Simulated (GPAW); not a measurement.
Entries from a set of simulations; values are calculated unless marked as measured.

```xyz
16
Lattice="0.000 6.050 6.050 6.050 0.000 6.050 6.050 6.050 0.000" Properties=species:S:1:pos:R:3 pbc="T T T" subject="Se K ELNES/XANES of zinc-blende (ZnSe)₁₋ₓ(CdSe)ₓ at x = 1 from DFT" method="X-ray absorption from dipole matrix elements to empty bands, plane-wave PAW LDA (and 1 further level or step)" program="GPAW 26.7.0" settings_of_one_run="absorber element Se, edge K, core hole XCH, cutoff 400 eV, 3×3×3 k-mesh, smearing width 0.04 eV, charge keyword -1 e, hole distance 8.556 Å, k mesh spectrum 4×4×4, empty bands 226, core width tabulated 2.33 eV" cost="3 runs, 5.1 min in all on 4 MPI ranks of Intel Xeon Platinum 8488C (Sapphire Rapids), shared host (the runs of this entry)" absorber_and_edge="Se K, atom 2 of the ground-state input (counted from 1)" surroundings="4 Cd at 2.62 Å (tetrahedral)" highest_intensity_below_24_ev="6.4 eV above the zero, height 1.58"
Cd    0.000    0.000    0.000
Se    1.512    1.512    1.512
Cd    3.025    3.025    0.000
Se    4.537    4.537    1.512
Cd    3.025    0.000    3.025
Se    4.537    1.512    4.537
Cd    6.050    3.025    3.025
Se    7.562    4.537    4.537
Cd    0.000    3.025    3.025
Se    1.512    4.537    4.537
Cd    3.025    6.050    3.025
Se    4.537    7.562    4.537
Cd    3.025    3.025    6.050
Se    4.537    4.537    7.562
Cd    6.050    6.050    6.050
Se    7.562    7.562    7.562
```

[Logs are printed without paths, hosts, clocks, repeated set-up lines and the standing remarks that a program may print on its own settings, such as how far it seeks lower states.]

[Hosts, paths, dates, database ids (printed as entryN), source tags and the programs' standing remarks are cut or masked in the printed files.]

[Lists of maxima count a maximum above −3 eV only where it reaches 4 % of the highest in the window and stands out from its surroundings by 2 % of it (1.5 % where it reaches 55 %); shoulders and weaker maxima are passed over, and of the rest the first, up to two pre-edge ones and the few strongest are named.]
